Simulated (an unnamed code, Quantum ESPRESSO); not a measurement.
# Thickness dependence of 2H-CrSe2, part 2 of 8

Aim: screening, gap and ionisation potential of 2H-CrSe2 against the number of layers.

Quantum ESPRESSO 7.5; plane-wave DFT, PBE, GBRV ultrasoft pseudopotentials; geometry by the unnamed code with PAW datasets.

So far: Starting point; Relaxation with the unnamed code, 1 layer.

### Step 3. SCF with pw.x, 1 layer: no field

The zero-field run is the reference. tefield and dipfield are on already, so that all runs share k-points and boundary.

Level of this step: plane-wave DFT, PBE, GBRV ultrasoft pseudopotentials (Quantum ESPRESSO 7.5).

Contents of n1.f0.in:

```
&control
  prefix = 'n1.f0'
  outdir = './out'
  pseudo_dir = './pseudo'
  calculation = 'scf'
  tprnfor = .true.
  tefield = .true.
  dipfield = .true.
/
&system
  ibrav = 0
  nat = 3
  ntyp = 2
  ecutwfc = 40
  ecutrho = 200
  occupations = 'smearing'
  smearing = 'fd'
  degauss = 0.004
  edir = 3
  emaxpos = 0.97
  eopreg = 0.04
  eamp = 0.0
  nbnd = 17
/
&electrons
  conv_thr = 1e-09
  mixing_beta = 0.4
  electron_maxstep = 120
  mixing_mode = 'plain'
/
ATOMIC_SPECIES
  Se  78.9710  se_pbe_v1.uspp.F.UPF
  Cr  51.9961  cr_pbe_v1.5.uspp.F.UPF
CELL_PARAMETERS angstrom
  3.20971282077087 -0.00000000000000 0.00000000000000
  -1.60485641038543 2.77969284164018 -0.00000000000000
  0.00000000000000 -0.00000000000000 20.26872513370000
ATOMIC_POSITIONS crystal
  Se  0.333333333333 0.666666666667 0.422520503223
  Cr  0.000000000000 -0.000000000000 0.500000081631
  Se  0.333333333333 0.666666666667 0.577479415146
K_POINTS automatic
  12 12 1 0 0 0
```

Command:

```console
> OMP_NUM_THREADS=1 mpirun -n 4 pw.x -nk 4 -in n1.f0.in > n1.f0.out
```

What it wrote:

```text
Program PWSCF v.7.5 starts
[citation notice left out]

     Parallel version (MPI & OpenMP), running on       4 processor cores
     Number of MPI processes:                 4
     Threads/MPI process:                     1

     MPI processes distributed on     1 nodes
[...]
Current dimensions of program PWSCF are:
     Max number of different atomic species (ntypx) = 10
     Max number of k-points (npk) =  40000
     Max angular momentum in pseudopotentials (lmaxx) =  4
     Presently no symmetry can be used with electric field

     K-points division:     npool     =       4
     Subspace diagonalization in iterative solution of the eigenvalue problem:
     a serial algorithm will be used

     G-vector sticks info
     --------------------
     sticks:   dense  smooth     PW     G-vecs:    dense   smooth      PW
     Sum         511     409    139                58379    41627    8195

     Using Slab Decomposition

     bravais-lattice index     =            0
     lattice parameter (alat)  =       6.0655  a.u.
     unit-cell volume          =    1220.3545 (a.u.)^3
     number of atoms/cell      =            3
     number of atomic types    =            2
     number of electrons       =        26.00
     number of Kohn-Sham states=           17
     kinetic-energy cutoff     =      40.0000  Ry
     charge density cutoff     =     200.0000  Ry
     scf convergence threshold =      1.0E-09
     mixing beta               =       0.4000
     number of iterations used =            8  plain     mixing
     Exchange-correlation=  SLA  PW   PBX  PBC
                           (   1   4   3   4   0   0   0)

     celldm(1)=   6.065478  celldm(2)=   0.000000  celldm(3)=   0.000000
     celldm(4)=   0.000000  celldm(5)=   0.000000  celldm(6)=   0.000000

     crystal axes: (cart. coord. in units of alat)
               a(1) = (   1.000000  -0.000000   0.000000 )
               a(2) = (  -0.500000   0.866025  -0.000000 )
               a(3) = (   0.000000  -0.000000   6.314810 )

     reciprocal axes: (cart. coord. in units 2 pi/alat)
               b(1) = (  1.000000  0.577350  0.000000 )
               b(2) = (  0.000000  1.154701  0.000000 )
               b(3) = (  0.000000  0.000000  0.158358 )

     PseudoPot. # 1 for Se read from file:
     ./pseudo/se_pbe_v1.uspp.F.UPF
     Pseudo is Ultrasoft + core correction, Zval =  6.0
     Generated by new atomic code, or converted to UPF format
     Using radial grid of  877 points,  6 beta functions with:
                l(1) =   0
                l(2) =   0
                l(3) =   1
                l(4) =   1
                l(5) =   2
                l(6) =   2
     Q(r) pseudized with  8 coefficients,  rinner =    1.300   1.300   1.300
                                                       1.300   1.300

     PseudoPot. # 2 for Cr read from file:
     ./pseudo/cr_pbe_v1.5.uspp.F.UPF
     Pseudo is Ultrasoft + core correction, Zval = 14.0
     Generated by new atomic code, or converted to UPF format
     Using radial grid of  857 points,  6 beta functions with:
                l(1) =   0
                l(2) =   0
                l(3) =   1
                l(4) =   1
                l(5) =   2
                l(6) =   2
     Q(r) pseudized with  8 coefficients,  rinner =    0.950   0.950   0.950
                                                       0.950   0.950

     atomic species   valence    mass     pseudopotential
     Se                6.00    78.97100     Se( 1.00)
     Cr               14.00    51.99610     Cr( 1.00)

     No symmetry found

   Cartesian axes

     site n.     atom                  positions (alat units)
         1        Se     tau(   1) = (  -0.0000000   0.5773503   2.6681365  )
         2        Cr     tau(   2) = (   0.0000000  -0.0000000   3.1574053  )
         3        Se     tau(   3) = (  -0.0000000   0.5773503   3.6466725  )

     number of k points=    74  Fermi-Dirac smearing, width (Ry)=  0.0040
                       cart. coord. in units 2pi/alat
        k(    1) = (   0.0000000   0.0000000   0.0000000), wk =   0.0138889
        k(    2) = (   0.0000000   0.0962250   0.0000000), wk =   0.0277778
        k(    3) = (   0.0000000   0.1924501   0.0000000), wk =   0.0277778
        k(    4) = (   0.0000000   0.2886751   0.0000000), wk =   0.0277778
        k(    5) = (   0.0000000   0.3849002   0.0000000), wk =   0.0277778
        k(    6) = (   0.0000000   0.4811252   0.0000000), wk =   0.0277778
        k(    7) = (   0.0000000  -0.5773503   0.0000000), wk =   0.0138889
        k(    8) = (   0.0833333   0.0481125   0.0000000), wk =   0.0277778
        k(    9) = (   0.0833333   0.1443376   0.0000000), wk =   0.0277778
        k(   10) = (   0.0833333   0.2405626   0.0000000), wk =   0.0277778
[...]
k(   74) = (  -0.5000000  -0.8660254   0.0000000), wk =   0.0138889

     Dense  grid:    58379 G-vectors     FFT dimensions: (  27,  27, 180)

     Smooth grid:    41627 G-vectors     FFT dimensions: (  25,  25, 160)

     Check: negative core charge=   -0.000001

     Initial potential from superposition of free atoms

     starting charge      24.9998, renormalised to      26.0000

     negative rho (up, down):  3.301E-03 0.000E+00

     Adding external electric field

     Computed dipole along edir(3) :
        Dipole                0.0000 Ry au,          0.0000 Debye
        Dipole field          0.0000 Ry au,

        Potential amp.       -0.0000 Ry
        Total length         36.7702 bohr

     Starting wfcs are   18 randomized atomic wfcs

     Self-consistent Calculation

     iteration #  1     ecut=    40.00 Ry     beta= 0.40
     Davidson diagonalization with overlap
     ethr =  1.00E-02,  avg # of iterations =  3.1

     negative rho (up, down):  3.782E-03 0.000E+00

     Adding external electric field

     Computed dipole along edir(3) :
        Dipole               -0.0002 Ry au,         -0.0005 Debye
        Dipole field         -0.0000 Ry au,

        Potential amp.        0.0002 Ry
        Total length         36.7702 bohr

     total energy              =    -262.64550711 Ry
     estimated scf accuracy    <       0.61760747 Ry

     iteration #  2     ecut=    40.00 Ry     beta= 0.40
[...]
negative rho (up, down):  3.594E-03 0.000E+00

[...]
Dipole                0.0000 Ry au,          0.0000 Debye
[...]
total energy              =    -262.79106477 Ry
     estimated scf accuracy    <       0.35852516 Ry

     iteration #  4     ecut=    40.00 Ry     beta= 0.40
[...]
negative rho (up, down):  3.552E-03 0.000E+00

[...]
Dipole               -0.0001 Ry au,         -0.0003 Debye
[...]
total energy              =    -262.79921876 Ry
     estimated scf accuracy    <       0.03079984 Ry

     iteration #  5     ecut=    40.00 Ry     beta= 0.40
[...]
negative rho (up, down):  3.486E-03 0.000E+00

[...]
Dipole                0.0007 Ry au,          0.0019 Debye
[...]
total energy              =    -262.80294508 Ry
     estimated scf accuracy    <       0.01728711 Ry

     iteration #  6     ecut=    40.00 Ry     beta= 0.40
[...]
negative rho (up, down):  3.488E-03 0.000E+00

[...]
Dipole               -0.0040 Ry au,         -0.0100 Debye
[...]
total energy              =    -262.80494313 Ry
     estimated scf accuracy    <       0.00166268 Ry

     iteration #  7     ecut=    40.00 Ry     beta= 0.40
[...]
negative rho (up, down):  3.484E-03 0.000E+00

[...]
Dipole                0.0018 Ry au,          0.0046 Debye
[...]
total energy              =    -262.80518334 Ry
     estimated scf accuracy    <       0.00024358 Ry

     iteration #  8     ecut=    40.00 Ry     beta= 0.40
[...]
negative rho (up, down):  3.480E-03 0.000E+00

[...]
Dipole                0.0001 Ry au,          0.0003 Debye
[...]
total energy              =    -262.80519161 Ry
     estimated scf accuracy    <       0.00015831 Ry

     iteration #  9     ecut=    40.00 Ry     beta= 0.40
[...]
negative rho (up, down):  3.479E-03 0.000E+00

[...]
Dipole               -0.0003 Ry au,         -0.0008 Debye
[...]
total energy              =    -262.80521181 Ry
     estimated scf accuracy    <       0.00000114 Ry

     iteration # 10     ecut=    40.00 Ry     beta= 0.40
[...]
negative rho (up, down):  3.480E-03 0.000E+00

[...]
Dipole               -0.0001 Ry au,         -0.0003 Debye
[...]
total energy              =    -262.80522253 Ry
     estimated scf accuracy    <       0.00000178 Ry

     iteration # 11     ecut=    40.00 Ry     beta= 0.40
[...]
negative rho (up, down):  3.480E-03 0.000E+00

[...]
Dipole               -0.0000 Ry au,         -0.0001 Debye
[...]
total energy              =    -262.80522234 Ry
     estimated scf accuracy    <       0.00000158 Ry

     iteration # 12     ecut=    40.00 Ry     beta= 0.40
[...]
negative rho (up, down):  3.481E-03 0.000E+00

[...]
Dipole                0.0000 Ry au,          0.0000 Debye
[...]
total energy              =    -262.80522244 Ry
     estimated scf accuracy    <       0.00000006 Ry

     iteration # 13     ecut=    40.00 Ry     beta= 0.40
[...]
negative rho (up, down):  3.481E-03 0.000E+00

[...]
Dipole               -0.0000 Ry au,         -0.0000 Debye
[...]
total energy              =    -262.80522246 Ry
     estimated scf accuracy    <          1.7E-09 Ry

     iteration # 14     ecut=    40.00 Ry     beta= 0.40
[...]
negative rho (up, down):  3.481E-03 0.000E+00

[...]
Dipole               -0.0000 Ry au,         -0.0000 Debye
[...]
End of self-consistent calculation

          k = 0.0000 0.0000 0.0000 (  5141 PWs)   bands (ev):

   -72.2684 -43.6415 -43.5877 -43.5877 -15.4222 -14.3460  -6.1994  -2.5974
    -2.3715  -2.3715  -1.6106  -1.6106  -0.9111   2.0913   2.0913   2.2247
     2.2247

          k = 0.0000 0.0962 0.0000 (  5171 PWs)   bands (ev):

   -72.2679 -43.6405 -43.5928 -43.5889 -15.3224 -14.2667  -6.0927  -2.6986
    -2.6184  -2.3166  -1.7293  -1.6084  -0.9309   1.6759   1.7394   2.0393
     2.1359

          k = 0.0000 0.1925 0.0000 (  5197 PWs)   bands (ev):

   -72.2667 -43.6378 -43.6066 -43.5922 -15.0330 -14.0374  -5.7916  -3.3228
    -3.0185  -2.1625  -2.0259  -1.7627  -1.0362   0.9889   1.1081   1.5936
     2.2318

          k = 0.0000 0.2887 0.0000 (  5209 PWs)   bands (ev):

   -72.2649 -43.6342 -43.6255 -43.5967 -14.5892 -13.6872  -5.3763  -4.3250
    -3.7018  -2.3823  -2.0662  -1.9406  -1.2701   0.5824   1.0830   1.0984
     2.3190

          k = 0.0000 0.3849 0.0000 (  5230 PWs)   bands (ev):

   -72.2632 -43.6442 -43.6306 -43.6012 -14.0654 -13.2788  -5.5767  -4.7541
    -4.6448  -2.6980  -2.2322  -1.7026  -1.4722   0.4857   0.6452   1.4860
     2.3722

          k = 0.0000 0.4811 0.0000 (  5228 PWs)   bands (ev):

   -72.2619 -43.6580 -43.6280 -43.6045 -13.6030 -12.9256  -6.4005  -5.4254
    -4.4568  -2.9095  -2.2851  -1.5150  -1.4831   0.3552   0.4892   1.9286
     2.3959

[...]
the Fermi energy is    -0.3517 ev

!    total energy              =    -262.80522246 Ry
     estimated scf accuracy    <          6.6E-10 Ry
     smearing contrib. (-TS)   =      -0.00000390 Ry
     internal energy E=F+TS    =    -262.80521856 Ry

     The total energy is F=E-TS. E is the sum of the following terms:
     one-electron contribution =   -1179.46854771 Ry
     hartree contribution      =     590.69571146 Ry
     xc contribution           =     -81.88388940 Ry
     ewald contribution        =     407.85150710 Ry
     electric field correction =       0.00000000 Ry

     convergence has been achieved in  14 iterations

     negative rho (up, down):  3.481E-03 0.000E+00

     Forces acting on atoms (cartesian axes, Ry/au):

     atom    1 type  1   force =     0.00000000    0.00000000   -0.00022733
     atom    2 type  2   force =     0.00000004    0.00000004   -0.00000248
     atom    3 type  1   force =    -0.00000004   -0.00000004    0.00022982

     Total force =     0.000323     Total SCF correction =     0.000018

[...]
=------------------------------------------------------------------------------=
   JOB DONE.
=------------------------------------------------------------------------------=
```

This step gave:

```
free energy                          : -3575.6472 eV
Fermi energy                         : -0.3517 eV
dipole along the normal              : 0 e·Å
valence top, on the run's zero       : -0.7325 eV
conduction bottom, on the run's zero : 0.02660 eV
gap by band count                    : 0.7591 eV
```

The run needed 14 iterations to bring the estimated error under 1e-09 Ry; the largest force on any atom, held or free, is 0.01 eV/Å.

### Step 4. Electrostatic potential, 1 layer

The vacuum level is read from the electrostatic potential (plot_num = 11), averaged over planes.

Contents of n1.f0.pot.in:

```
&inputpp
  prefix = 'n1.f0'
  outdir = './out'
  filplot = 'n1.f0.pot.dat'
  plot_num = 11
/
```

Command:

```console
> OMP_NUM_THREADS=1 mpirun -n 4 pp.x -in n1.f0.pot.in > n1.f0.pot.out
```

What it wrote:

```text
[banner, memory and clock lines left out]
Program POST-PROC v.7.5 starts

          URL

     ./out/n1.f0.save/

     IMPORTANT: XC functional enforced from input :
     Exchange-correlation= PBE
                           (   1   4   3   4   0   0   0)
     Any further DFT definition will be discarded
     Please, verify this is what you really want

     Check: negative core charge=   -0.000001

     negative rho (up, down):  3.481E-03 0.000E+00

     Adding external electric field

     Computed dipole along edir(3) :
        Dipole               -0.0000 Ry au,         -0.0000 Debye
        Dipole field         -0.0000 Ry au,

        Potential amp.        0.0000 Ry
        Total length         36.7702 bohr

     Calling punch_plot, plot_num =  11

     Adding external electric field

     Computed dipole along edir(3) :
        Dipole               -0.0000 Ry au,         -0.0000 Debye
        Dipole field         -0.0000 Ry au,

        Potential amp.        0.0000 Ry
        Total length         36.7702 bohr

     Writing data to file  n1.f0.pot.dat
     Message from routine chdens:
     namelist plot not found or invalid, exiting
```

Numbers from this step:

- slope of the potential above: 4.59e-5 eV/Å
- upper vacuum line continued to the top atoms, over the valence top: 5.260 eV
- slope of the potential below: -3.42e-5 eV/Å
- lower vacuum line continued to the bottom atoms, over the valence top: 5.260 eV
- vacuum level at the upper face over the valence top of the mesh: 5.260 eV
- vacuum level at the lower face over the valence top of the mesh: 5.260 eV

Electrostatic potential energy of an electron, with the sawtooth; zero at the highest filled level of the SCF mesh. Potential energy, planar mean against z:

```tsv
z (Å)	potential energy, planar mean (eV)
0.0	5.26
0.5	5.26
1.0	5.26
1.5	5.26
2.0	5.26
2.5	5.26
3.0	5.26
3.5	5.26
4.0	5.26
4.5	5.26
5.0	5.26
5.5	5.25
6.0	5.23
6.5	5.13
7.0	4.71
7.5	2.81
8.0	-5.32
8.5	-17.0
9.0	-10.5
9.5	-5.63
10.0	-15.7
10.5	-11.0
11.0	-5.33
11.5	-15.6
12.0	-13.0
12.5	-0.0740
13.0	4.03
13.5	4.98
14.0	5.20
14.5	5.24
15.0	5.26
15.5	5.26
16.0	5.26
16.5	5.26
17.0	5.26
17.5	5.26
18.0	5.26
18.5	5.26
19.0	5.26
19.5	5.26
20.0	5.26
```

### Step 5. Self-consistent run, 1 layer: field 0.1 V/Å

eamp is the field in Hartree atomic units (1 a.u. = 51.42 V/Å). With dipfield on, it is the field in the vacuum beside an isolated sheet. The run starts from the density of the one before.

n1.f1.in, as its differences from the input of step 3:

```diff
@@ -1,3 +1,3 @@
 &control
-  prefix = 'n1.f0'
+  prefix = 'n1.f1'
   outdir = './out'
@@ -21,3 +21,3 @@
   eopreg = 0.04
-  eamp = 0.0
+  eamp = 0.00194469
   nbnd = 17
@@ -29,2 +29,3 @@
   mixing_mode = 'plain'
+  startingpot = 'file'
 /
```

Command:

```console
> cp -r out/n1.f0.save out/n1.f1.save
> OMP_NUM_THREADS=1 mpirun -n 4 pw.x -nk 4 -in n1.f1.in > n1.f1.out
```

What it wrote:

```text
[banner, memory and clock lines left out]
Program PWSCF v.7.5 starts
[...]
number of electrons       =        26.00
     number of Kohn-Sham states=           17
     kinetic-energy cutoff     =      40.0000  Ry
     charge density cutoff     =     200.0000  Ry
[...]
number of k points=    74  Fermi-Dirac smearing, width (Ry)=  0.0040
[...]
Dense  grid:    58379 G-vectors     FFT dimensions: (  27,  27, 180)
[...]
The initial density is read from file :
[...]
negative rho (up, down):  3.481E-03 0.000E+00
[...]
Starting wfcs are   18 randomized atomic wfcs
[...]
negative rho (up, down):  3.482E-03 0.000E+00
[...]
estimated scf accuracy    <       0.01101649 Ry
[...]
negative rho (up, down):  3.518E-03 0.000E+00
[...]
estimated scf accuracy    <       0.16665351 Ry
[...]
negative rho (up, down):  3.496E-03 0.000E+00
[...]
estimated scf accuracy    <       0.00019651 Ry
[...]
negative rho (up, down):  3.485E-03 0.000E+00
[...]
estimated scf accuracy    <       0.00003553 Ry
[...]
negative rho (up, down):  3.482E-03 0.000E+00
[...]
estimated scf accuracy    <       0.00000309 Ry
[...]
negative rho (up, down):  3.481E-03 0.000E+00
[...]
estimated scf accuracy    <       0.00000005 Ry
[...]
negative rho (up, down):  3.480E-03 0.000E+00
[...]
estimated scf accuracy    <       0.00000003 Ry
[...]
negative rho (up, down):  3.480E-03 0.000E+00
[...]
estimated scf accuracy    <          2.6E-09 Ry
[...]
negative rho (up, down):  3.480E-03 0.000E+00
[...]
Computed dipole along edir(3) :
        Dipole                0.0510 Ry au,          0.1297 Debye
        Dipole field          0.0005 Ry au,
        E field amplitude [Ha a.u.]:  1.9447E-03
        Potential amp.        0.1044 Ry
        Total length         36.7702 bohr
[...]
the Fermi energy is    -0.3374 ev
!    total energy              =    -262.80532172 Ry
     estimated scf accuracy    <          1.9E-10 Ry
     smearing contrib. (-TS)   =      -0.00000390 Ry
     internal energy E=F+TS    =    -262.80531782 Ry
[...]
one-electron contribution =   -1179.46778731 Ry
     hartree contribution      =     590.69503490 Ry
     xc contribution           =     -81.88390083 Ry
     ewald contribution        =     407.85150710 Ry
     electric field correction =      -0.00017167 Ry
     convergence has been achieved in   9 iterations
     negative rho (up, down):  3.480E-03 0.000E+00
[...]
Total force =     0.000632     Total SCF correction =     0.000030
[...]
```

Numbers from this step:

| Quantity | Value |
| --- | --- |
| free energy | -3575.6486 eV |
| Fermi energy | -0.3374 eV |
| dipole along the normal | 0.02700 e·Å |
| valence top, on the run's zero | -0.7181 eV |
| conduction bottom, on the run's zero | 0.04093 eV |

### Step 6. Potential by pp.x, 1 layer

Contents of n1.f1.pot.in:

```
&inputpp
  prefix = 'n1.f1'
  outdir = './out'
  filplot = 'n1.f1.pot.dat'
  plot_num = 11
/
```

Command:

```console
> OMP_NUM_THREADS=1 mpirun -n 4 pp.x -in n1.f1.pot.in > n1.f1.pot.out
```

Read from the output:

```
slope of the potential above                                          : 0.1000 eV/Å
upper vacuum line continued to the top atoms, over the valence top    : 5.144 eV
slope of the potential below                                          : 0.09996 eV/Å
lower vacuum line continued to the bottom atoms, over the valence top : 5.377 eV
```

The slope in the vacuum is 0.100 eV/Å for an applied 0.10 V/Å, as it should be.

(Continued in part 3 of 8.)

[Logs are printed without paths, hosts, clocks, repeated set-up lines and the standing remarks that a program may print on its own settings, such as how far it seeks lower states.]

[Hosts, paths, dates, database ids (printed as entryN), source tags and the programs' standing remarks are cut or masked in the printed files.]

[Maps of the electrostatic potential energy from the unnamed code leave out the sawtooth potential of an applied field or a dipole correction, so their vacuum need not be flat; planar profiles and work functions include it.]
